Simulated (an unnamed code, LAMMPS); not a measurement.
# Gaps and forces of liquid Al2O3 at 2363 K (220 atoms) up the ladder of functionals, part 3 of 4

What does exact exchange change in liquid Al2O3 at 2363 K (220 atoms)?

unnamed code; Kohn-Sham DFT, PBE, PAW (set soft_2), plane waves.

The cell: 88 Al and 132 O. The network of bonds at the start is that of the classical potential that made the cell. Only the Γ point is sampled, in a cell whose shortest periodic width is 14 Å.

So far. Step 5 (Functional r2SCAN (500 eV)): Forces differ from the reference by 126 meV/Å r.m.s., 5.2 % of their size; the pressure by -5.1 GPa and the gap by +0.45 eV. Step 6 (Functional LDA): Forces differ from the reference by 169 meV/Å r.m.s., 7.0 % of their size; the pressure by -8.3 GPa and the gap by -0.066 eV.

### Step 7. Functional HSE06, support functions

HSE06 mixes in a quarter of exact exchange at short range, which counters self-interaction, at a higher cost. Besides, the program derives a nominal cutoff of 464 eV for this run, against the reference's 420 and the basis becomes support functions.

This step: Kohn-Sham DFT, HSE06, PAW (set soft_2), localised support functions (medium) (unnamed code).

Input file input.yaml:

```yaml
crystal:
  lattice:
    - [13.6438, 0.0, 0.0]
    - [0.0, 13.6438, 0.0]
    - [0.0, 0.0, 13.6438]
  atoms:
    [... the 220 atom lines of step 3 ...]
kpoints:
  mp_grid: { grid: [1, 1, 1] }
hamiltonian:
  xc: hse06
scf:
  occupations: { method: fermi_dirac, width: 0.204 }
  eigensolver: { kind: { support_functions: { accuracy: medium } } }
  max_iter: 150
output:
  forces: true
  stress: true
  populations: true
  dos:
    method: { smearing: { sigma: 0.08 } }
    de: 0.1
    projected: { site_lists: { Al: [Al], O: [O] } }
```

On the command line:

```bash
$ dft run input.yaml --threads 10 --pin off --max-ram 102400MiB --backend cuda --events-out ev --progress --plain --runs-dir out
```

The log of the run:

```text
Warning: scf.eigensolver.kind.support_functions: disabling space-group detection — the functions' gradient is summed over unrotated k-points, so no spatial operation reduces the k-mesh or symmetrises the density; time reversal is kept, so that k and −k are solved as one point where they differ and the mesh holds both, and exact exchange and, on two spinor components, a DFT+U term hold to it where the run has them: [...]
Warning: basis.ecutwfc = 464 eV, auto-derived: no grid that the accuracy of the support functions lays serves the files at the lower one that their records recommend; a deck with other species or settings can derive another value
settings of this run that can trade accuracy for cost: scf.eigensolver.kind.support_functions [...]
[...]
GPU FFT provider: cuFFT
GPU libraries: cuBLAS 13.8.2, cuFFT 12.4.0, cuSOLVER 12.3.4
Crystal: 220 atoms, lattice volume = 2539.838 Å³
Basis set: ecut = 464 eV, 57747 PW (Γ), exchange–correlation on 240×240×240 points (8 copies of the dense FFT grid, shifted against one another)
Bands: 670, of which v1, the nominal top of the filled ones, is band 528 counted from 1 (527 counted from 0)
Symmetry: 1 space group operations
k-points: 1
[...]
GPU buffer pool allocated for 1728000 grid points (all kernels)
Eigensolver: Support functions (medium, 84×84×84 points, laid for a spacing of at most 0.183426 Å, radius 3.828333 Å, 2 sites without an atom, 1 species' potentials softened for the grid, 2 wholly corrected for its errors in the mean over positions, [...]
[...]
Frozen-core exchange: fock
SCF iter   1: F=—  HF=-122440.288273 eV  |F-HF|=—  |Δ(HF+E_count)|=         —  Δρ=1.53e-1  dr2=6.00e2  ethr=1.00e-1
[...]
SCF iter  12: F=—  HF=-122418.265963 eV  |F-HF|=—  |Δ(HF+E_count)|=   3.54e-3  Δρ=1.78e-5  dr2=9.47e-6  ethr=3.93e-9  κ⁻¹=2.8e-7(r=8)
SCF iter  13: F=-122418.268644 eV  HF=-122418.268645 eV  |F-HF|=4.80e-7  |Δ(HF+E_count)|=   2.68e-3  Δρ=8.80e-6  dr2=1.50e-6  ethr=8.97e-10
No other occupation of the levels around the gap (2.703 eV) was tried. Of the excitations found among 13 occupied and 13 unoccupied levels over 6.16 eV the one that comes closest to being self-consistent, from an occupied level near O atom 142 (99 % of it band 527) into an unoccupied one near Al atom 42 (99 % of it band 528), [...]
SCF 1 converged in 13 iterations: F = -122418.295586 eV  dr2 = 1.50e-6
[...]
output.dos: on the support functions the solved levels are converged up to 6.782 eV from the Fermi level, so that the curves end at 6.314 eV, below the run's highest bands: a larger scf.n_extra_bands or scf.max_iter (beside forces or a stress its default or more) can extend them
SCF converged after 13 iterations
[...]
Free energy (F): -122418.295586 eV
Frozen-core exchange: fock
[...]
Internal energy: -122418.282909 eV  (E = F + TS)
E sigma→0 (E₀):  -122418.289248 eV
Entropy (-TS):   -0.012677 eV (-0.058 meV/atom)
Fermi energy:    6.210064 eV
[...]
Σ components = -122418.295586   (vs F -122418.295586, Δ=0.00e0)
Long-range exchange: its coarse grid errs by some 1.5e-4 eV a cell, by an estimate without the compensation charges of PAW files and what lies past its reach
--- Forces (eV/Å), atoms counted from 1 ---
  atom   1  Al    -4.14995769    -2.02414095    -0.93180818
  atom   2  Al     0.85350631     1.58383916    -1.17824198
  atom   3  Al     0.44891862    -1.71193233     2.81329702
  atom   4  Al    -1.53124793     0.18465034     3.48136290
[...]
atom 220  O      1.28862461     0.36846379    -0.54619202
  max |Σ_I F_I| component: 2.44e-3 eV/Å
--- Stress (GPa, compression-positive) ---
        1.327882      -0.932140       0.209145
       -0.932144       4.136718      -0.260442
        0.209147      -0.260447       2.579259
  P = ⅓ Tr σ = 2.6813 GPa (26.813 kbar)
--- Band table (eV) ---
[...]
guard bands above this table: 56 of the run's 670 bands (output.publish_guard_bands: true publishes all)
--- Löwdin populations: 220 sites ---
  site symbol       q [e]
     0     Al      1.5680
     1     Al      1.6074
     2     Al      1.6560
[...]
219      O      6.8143
  spilling = 0.009392 (of n_electrons = 1056.000000)
```

It took 21 s on 1 × NVIDIA H100 80GB HBM3 with 10 threads of AMD EPYC 7R13 (Zen 3), shared host; peak memory 3.5 GiB.

That memory is the host's; the program planned up to 16.5 GiB on the GPU.

The program notes that the band table was not solved further than the SCF left it and it switched symmetry off.

Keys that differ from the reference: hamiltonian.xc = "hse06", support_functions.accuracy = "medium" and scf.max_iter = 150.

Forces differ from the reference by 166 meV/Å r.m.s., 6.9 % of their size; the pressure by -5.6 GPa and the gap by +1.3 eV. It took 21 s and 13 cycles; the reference's time can't be set against it, since the two runs asked for unlike analyses. The two runs also began from different starting densities, which bears on cycles and time. Against plane waves with the same functional the forces differ by 0.97 meV/Å r.m.s.

### Step 8. Functional PBE0

PBE0 mixes in a quarter of exact exchange at all ranges.

This step: Kohn-Sham DFT, PBE0, PAW (set soft_2), plane waves (unnamed code).

input.yaml, the sections that differ from step 7:

```yaml
hamiltonian:
  xc: pbe0
scf:
  occupations: { method: fermi_dirac, width: 0.204 }
output:
  forces: true
  stress: true
  populations: true
  dos:
    method: { smearing: { sigma: 0.08 } }
    de: 0.1
    projected: { site_lists: { Al: [Al], O: [O] } }
  eigenvalues: true
# crystal, kpoints: as in step 7
```

The log of the run:

```text
[...]
GPU FFT provider: cuFFT
GPU libraries: cuBLAS 13.8.2, cuFFT 12.4.0, cuSOLVER 12.3.4
Crystal: 220 atoms, lattice volume = 2539.838 Å³
Basis set: ecut = 420 eV, 49509 PW (Γ), exchange–correlation on 192×192×192 points (8 copies of the dense FFT grid, shifted against one another)
Bands: 778, of which v1, the nominal top of the filled ones, is band 528 counted from 1 (527 counted from 0)
Symmetry: 1 space group operations
[...]
k-points: 1
[...]
GPU buffer pool allocated for 884736 grid points (all kernels)
[...]
SCF iter   1: F=—  HF=-122398.204543 eV  |F-HF|=—  |Δ(HF+E_count)|=         —  Δρ=3.51e-3  dr2=4.75e-1  ethr=1.77e-3  ⟨swp⟩=17.0  Hψ=5342  notcnv=0  reapply=1
[...]
SCF iter  13: F=—  HF=-122398.198335 eV  |F-HF|=—  |Δ(HF+E_count)|=   6.81e-9  Δρ=2.76e-7  dr2=1.47e-9  ethr=2.90e-12 (applied; sched 1.00e-12)  ⟨swp⟩=5.0  Hψ=1326  notcnv=0
SCF iter  14: F=-122398.198335 eV  HF=-122398.198335 eV  |F-HF|=1.89e-10  |Δ(HF+E_count)|=   1.15e-9  Δρ=1.27e-7  dr2=2.63e-10  ethr=2.87e-12 (applied; sched 1.00e-12)  ⟨swp⟩=3.0  Hψ=1317  notcnv=0
SCF 1 converged in 14 iterations: F = -122398.198335 eV  dr2 = 2.63e-10
[...]
GPU FFT provider: cuFFT
GPU libraries: cuBLAS 13.8.2, cuFFT 12.4.0, cuSOLVER 12.3.4
[...]
GPU buffer pool allocated for 884736 grid points (all kernels)
[...]
Exchange kernel: α = 0.2500, full range, Wigner–Seitz truncation, v(0) = 6379.8955 eV·Å³, q-mesh 1×1×1, nearest image of the exchange supercell L = 13.64 Å, pair-density grid 72×72×72, without the augmentation charges, whose exchange is taken in its separable form (sized by the pseudopotential files, [...]
Frozen-core exchange: fock
[...]
SCF iter   1: F=—  HF=-122444.036101 eV  |F-HF|=—  |Δ(HF+E_count)|=         —  Δρ=6.92e-3  dr2=1.32e0  ethr=1.09e-4  ⟨swp⟩=7.0  Hψ=4129  notcnv=0
[...]
SCF iter   6: F=—  HF=-122444.144340 eV  |F-HF|=—  |Δ(HF+E_count)|=   1.22e-3  Δρ=2.12e-4  dr2=1.07e-3  ethr=4.32e-7  ⟨swp⟩=4.0  Hψ=1585  notcnv=0
SCF iter   7: F=-122444.144046 eV  HF=-122444.144053 eV  |F-HF|=7.38e-6  |Δ(HF+E_count)|=   2.87e-4  Δρ=5.00e-5  dr2=6.89e-5  ethr=9.77e-8  ⟨swp⟩=3.0  Hψ=1522  notcnv=0
SCF 2 stopped early in 7 iterations: F = -122444.144046 eV  dr2 = 6.89e-5
[...]
hybrid outer 1: dexx = +6.234e-1 eV, tail = 5.90e-4 eV
GPU FFT provider: cuFFT
GPU libraries: cuBLAS 13.8.2, cuFFT 12.4.0, cuSOLVER 12.3.4
GPU buffer pool allocated for 884736 grid points (all kernels)
[...]
Frozen-core exchange: fock
SCF iter   1: F=—  HF=-122444.141146 eV  |F-HF|=—  |Δ(HF+E_count)|=         —  Δρ=4.12e-5  dr2=3.41e-5  ethr=2.79e-7  ⟨swp⟩=20.0  Hψ=3563  notcnv=1  reapply=1
[...]
SCF iter   6: F=—  HF=-122444.141160 eV  |F-HF|=—  |Δ(HF+E_count)|=   2.03e-8  Δρ=9.04e-7  dr2=1.96e-8  ethr=9.17e-12  ⟨swp⟩=9.0  Hψ=1702  notcnv=0  defer=9
SCF iter   7: F=-122444.141160 eV  HF=-122444.141160 eV  |F-HF|=9.02e-10  |Δ(HF+E_count)|=   6.93e-9  Δρ=3.96e-7  dr2=1.97e-9  ethr=4.30e-12 (applied; sched 1.66e-12)  ⟨swp⟩=7.0  Hψ=1681  notcnv=0  defer=45
SCF 3 converged in 7 iterations: F = -122444.141160 eV  dr2 = 1.97e-9
[...]
GPU FFT provider: cuFFT
GPU libraries: cuBLAS 13.8.2, cuFFT 12.4.0, cuSOLVER 12.3.4
GPU buffer pool allocated for 884736 grid points (all kernels)
[...]
Frozen-core exchange: fock
SCF iter   1: F=—  HF=-122444.141161 eV  |F-HF|=—  |Δ(HF+E_count)|=         —  Δρ=1.16e-6  dr2=1.21e-8  ethr=4.35e-11  ⟨swp⟩=20.0  Hψ=3576  notcnv=19  reapply=1
[...]
SCF iter   2: F=-122444.141161 eV  HF=-122444.141161 eV  |F-HF|=4.37e-10  |Δ(HF+E_count)|=   2.94e-9  Δρ=2.52e-7  dr2=8.28e-10  ethr=5.60e-12 (applied; sched 1.00e-12)  ⟨swp⟩=2.0  Hψ=1311  notcnv=0
SCF 4 converged in 2 iterations: F = -122444.141161 eV  dr2 = 8.28e-10
[...]
Free energy (F): -122444.141161 eV
Frozen-core exchange: fock
[...]
Internal energy: -122444.138645 eV  (E = F + TS)
E sigma→0 (E₀):  -122444.139903 eV
Entropy (-TS):   -0.002516 eV (-0.011 meV/atom)
Fermi energy:    6.180701 eV
[...]
Σ components = -122444.141161   (vs F -122444.141161, Δ=1.46e-11)
--- Forces (eV/Å), atoms counted from 1 ---
  atom   1  Al    -4.14895099    -2.01794596    -0.92583291
  atom   2  Al     0.86133535     1.59095705    -1.17443664
  atom   3  Al     0.44960372    -1.70542000     2.82346185
  atom   4  Al    -1.54177431     0.17440584     3.46263674
[...]
atom 220  O      1.29007145     0.36865332    -0.54372818
  max |Σ_I F_I| component: 1.08e-4 eV/Å
--- Stress (GPa, compression-positive) ---
        1.248751      -0.930747       0.210491
       -0.930758       4.052574      -0.263548
        0.210494      -0.263557       2.500711
  P = ⅓ Tr σ = 2.6007 GPa (26.007 kbar)
--- Band table (eV) ---
[...]
--- Löwdin populations: 220 sites ---
  site symbol       q [e]
     0     Al      1.5677
     1     Al      1.6063
     2     Al      1.6556
[...]
219      O      6.8153
  spilling = 0.009334 (of n_electrons = 1056.000000)
```

The job ended after 76 s (1 × NVIDIA H100 80GB HBM3 with 10 threads; peak memory 11 GiB; 8.5 min of CPU time).

That memory is the host's; the program planned up to 9.6 GiB on the GPU.

Forces differ from the reference by 168 meV/Å r.m.s., 7.0 % of their size; the pressure by -5.7 GPa and the gap by +2.1 eV. It took 76 s and 30 cycles; the reference's time can't be set against it, since the two runs asked for unlike analyses.

### Step 9. Functional PBEsol

PBEsol restores the gradient expansion of exchange for slowly varying densities and usually gives shorter bonds in solids than PBE.

This step: Kohn-Sham DFT, PBEsol, PAW (set soft_2), plane waves (unnamed code).

input.yaml: that of step 8 with these lines changed.

```diff
@@ -10,3 +10,3 @@
 hamiltonian:
-  xc: pbe0
+  xc: pbesol
 scf:
```

The log of the run:

```text
[...]
GPU FFT provider: cuFFT
GPU libraries: cuBLAS 13.8.2, cuFFT 12.4.0, cuSOLVER 12.3.4
Crystal: 220 atoms, lattice volume = 2539.838 Å³
Basis set: ecut = 420 eV, 49509 PW (Γ), exchange–correlation on 192×192×192 points (8 copies of the dense FFT grid, shifted against one another)
Bands: 778, of which v1, the nominal top of the filled ones, is band 528 counted from 1 (527 counted from 0)
Symmetry: 1 space group operations
[...]
k-points: 1
[...]
GPU buffer pool allocated for 884736 grid points (all kernels)
[...]
SCF iter   1: F=—  HF=-120390.917278 eV  |F-HF|=—  |Δ(HF+E_count)|=         —  Δρ=1.32e-2  dr2=3.72e0  ethr=1.77e-3  ⟨swp⟩=5.0  Hψ=3319  notcnv=0  defer=115
[...]
SCF iter  11: F=—  HF=-120389.850279 eV  |F-HF|=—  |Δ(HF+E_count)|=   2.94e-7  Δρ=2.28e-6  dr2=1.39e-7  ethr=4.78e-11  ⟨swp⟩=2.0  Hψ=1166  notcnv=0  defer=115
SCF iter  12: F=-120389.850279 eV  HF=-120389.850279 eV  |F-HF|=2.10e-8  |Δ(HF+E_count)|=   8.20e-8  Δρ=9.96e-7  dr2=2.76e-8  ethr=9.47e-12  ⟨swp⟩=21.0  Hψ=4046  notcnv=0
SCF 1 converged in 12 iterations: F = -120389.850279 eV  dr2 = 2.76e-8
[...]
SCF converged after 12 iterations
Free energy (F): -120389.850279 eV
[...]
Internal energy: -120389.607343 eV  (E = F + TS)
E sigma→0 (E₀):  -120389.728811 eV
Entropy (-TS):   -0.242936 eV (-1.104 meV/atom)
Fermi energy:    6.401557 eV
[...]
Σ components = -120389.850279   (vs F -120389.850279, Δ=0.00e0)
--- Forces (eV/Å), atoms counted from 1 ---
  atom   1  Al    -3.76165005    -1.94552014    -0.98297348
  atom   2  Al     0.79940301     1.53021619    -0.93539242
  atom   3  Al     0.34099461    -1.86334402     2.69524864
  atom   4  Al    -1.37300630     0.44160540     3.57275435
[...]
atom 220  O      1.04995143     0.17007801    -0.58192592
  max |Σ_I F_I| component: 5.91e-5 eV/Å
--- Stress (GPa, compression-positive) ---
        3.540573      -0.975450       0.144383
       -0.975456       6.144605      -0.193222
        0.144384      -0.193227       4.521661
  P = ⅓ Tr σ = 4.7356 GPa (47.356 kbar)
--- Band table (eV) ---
[...]
--- Löwdin populations: 220 sites ---
  site symbol       q [e]
     0     Al      1.6472
     1     Al      1.6966
     2     Al      1.7365
[...]
219      O      6.7529
  spilling = 0.009120 (of n_electrons = 1056.000000)
```

The job ended after 3.5 s (1 × NVIDIA H100 80GB HBM3 with 10 threads; peak memory 1.4 GiB).

That memory is the host's; the program planned up to 7.4 GiB on the GPU.

Forces differ from the reference by 50 meV/Å r.m.s., 2.1 % of their size; the pressure by -3.5 GPa and the gap by -0.045 eV.

### Step 10. Functional B3LYP

B3LYP mixes in a fifth of exact exchange at all ranges, with LYP correlation.

This step: Kohn-Sham DFT, B3LYP, PAW (set soft_2), plane waves (unnamed code).

input.yaml: that of step 9 with these lines changed.

```diff
@@ -10,3 +10,3 @@
 hamiltonian:
-  xc: pbesol
+  xc: b3lyp
 scf:
```

The log of the run:

```text
[...]
GPU FFT provider: cuFFT
GPU libraries: cuBLAS 13.8.2, cuFFT 12.4.0, cuSOLVER 12.3.4
Crystal: 220 atoms, lattice volume = 2539.838 Å³
Basis set: ecut = 420 eV, 49509 PW (Γ), exchange–correlation on 192×192×192 points (8 copies of the dense FFT grid, shifted against one another)
Bands: 778, of which v1, the nominal top of the filled ones, is band 528 counted from 1 (527 counted from 0)
Symmetry: 1 space group operations
[...]
k-points: 1
[...]
GPU buffer pool allocated for 884736 grid points (all kernels)
[...]
SCF iter   1: F=—  HF=-122953.949438 eV  |F-HF|=—  |Δ(HF+E_count)|=         —  Δρ=1.69e-2  dr2=5.39e0  ethr=1.77e-3  ⟨swp⟩=20.0  Hψ=5310  notcnv=1  reapply=1
[...]
SCF iter   6: F=—  HF=-122952.547971 eV  |F-HF|=—  |Δ(HF+E_count)|=   5.37e-4  Δρ=1.43e-4  dr2=4.49e-4  ethr=5.04e-7  ⟨swp⟩=4.0  Hψ=1361  notcnv=0
SCF iter   7: F=-122952.548185 eV  HF=-122952.548178 eV  |F-HF|=7.75e-6  |Δ(HF+E_count)|=   2.07e-4  Δρ=6.67e-5  dr2=7.87e-5  ethr=4.25e-8  ⟨swp⟩=4.0  Hψ=1727  notcnv=0
SCF 1 stopped early in 7 iterations: F = -122952.548185 eV  dr2 = 7.87e-5
[...]
GPU FFT provider: cuFFT
GPU libraries: cuBLAS 13.8.2, cuFFT 12.4.0, cuSOLVER 12.3.4
[...]
GPU buffer pool allocated for 884736 grid points (all kernels)
[...]
Frozen-core exchange: fock
SCF iter   1: F=—  HF=-123039.954254 eV  |F-HF|=—  |Δ(HF+E_count)|=         —  Δρ=5.84e-3  dr2=9.83e-1  ethr=7.45e-8  ⟨swp⟩=20.0  Hψ=6176  notcnv=8  reapply=1
[...]
SCF iter   6: F=—  HF=-123039.900084 eV  |F-HF|=—  |Δ(HF+E_count)|=   3.64e-3  Δρ=1.51e-4  dr2=5.93e-4  ethr=3.89e-8  ⟨swp⟩=7.0  Hψ=2213  notcnv=0  defer=6
SCF iter   7: F=-123039.899920 eV  HF=-123039.899925 eV  |F-HF|=5.06e-6  |Δ(HF+E_count)|=   1.59e-4  Δρ=2.44e-5  dr2=3.07e-5  ethr=3.89e-8  ⟨swp⟩=5.0  Hψ=1487  notcnv=0
SCF 2 stopped early in 7 iterations: F = -123039.899920 eV  dr2 = 3.07e-5
[...]
hybrid outer 1: dexx = +3.134e-1 eV, tail = 2.23e-4 eV
GPU FFT provider: cuFFT
GPU libraries: cuBLAS 13.8.2, cuFFT 12.4.0, cuSOLVER 12.3.4
GPU buffer pool allocated for 884736 grid points (all kernels)
[...]
Frozen-core exchange: fock
SCF iter   1: F=—  HF=-123039.898650 eV  |F-HF|=—  |Δ(HF+E_count)|=         —  Δρ=3.59e-5  dr2=2.76e-5  ethr=1.06e-7  ⟨swp⟩=20.0  Hψ=3294  notcnv=1  reapply=1
[...]
SCF iter   5: F=—  HF=-123039.898646 eV  |F-HF|=—  |Δ(HF+E_count)|=   4.02e-8  Δρ=1.21e-6  dr2=2.75e-8  ethr=4.07e-12  ⟨swp⟩=6.0  Hψ=1895  notcnv=0  defer=37
SCF iter   6: F=-123039.898646 eV  HF=-123039.898646 eV  |F-HF|=2.14e-9  |Δ(HF+E_count)|=   5.75e-9  Δρ=3.44e-7  dr2=3.22e-9  ethr=3.57e-12 (applied; sched 2.45e-12)  ⟨swp⟩=6.0  Hψ=1487  notcnv=0  defer=28
SCF 3 converged in 6 iterations: F = -123039.898646 eV  dr2 = 3.22e-9
[...]
Free energy (F): -123039.898646 eV
Frozen-core exchange: fock
[...]
Internal energy: -123039.893148 eV  (E = F + TS)
E sigma→0 (E₀):  -123039.895897 eV
Entropy (-TS):   -0.005499 eV (-0.025 meV/atom)
Fermi energy:    6.431431 eV
[...]
Σ components = -123039.898646   (vs F -123039.898646, Δ=0.00e0)
--- Forces (eV/Å), atoms counted from 1 ---
  atom   1  Al    -4.23341148    -1.93931206    -0.94613578
  atom   2  Al     0.88111006     1.66992288    -1.17862592
  atom   3  Al     0.40246899    -1.70515752     2.91088293
  atom   4  Al    -1.65933214     0.02863117     3.31543042
[...]
atom 220  O      1.35936932     0.38491249    -0.57661308
  max |Σ_I F_I| component: 2.81e-4 eV/Å
--- Stress (GPa, compression-positive) ---
        3.694493      -0.883435       0.213367
       -0.883424       6.420366      -0.305589
        0.213363      -0.305578       4.929809
  P = ⅓ Tr σ = 5.0149 GPa (50.149 kbar)
--- Band table (eV) ---
[...]
--- Löwdin populations: 220 sites ---
  site symbol       q [e]
     0     Al      1.5594
     1     Al      1.5986
     2     Al      1.6464
[...]
219      O      6.8226
  spilling = 0.008993 (of n_electrons = 1056.000000)
```

The job ended after 69 s (1 × NVIDIA H100 80GB HBM3 with 10 threads; peak memory 11 GiB).

That memory is the host's; the program planned up to 9.6 GiB on the GPU.

Forces differ from the reference by 197 meV/Å r.m.s., 8.2 % of their size; the pressure by -3.3 GPa and the gap by +1.7 eV. It took 69 s and 20 cycles; the reference's time can't be set against it, since the two runs asked for unlike analyses.

(Continued in part 4 of 4.)

[Logs are printed without paths, hosts, clocks, repeated set-up lines and the standing remarks that a program may print on its own settings, such as how far it seeks lower states.]

[Hosts, paths, dates, database ids (printed as entryN), source tags and the programs' standing remarks are cut or masked in the printed files.]
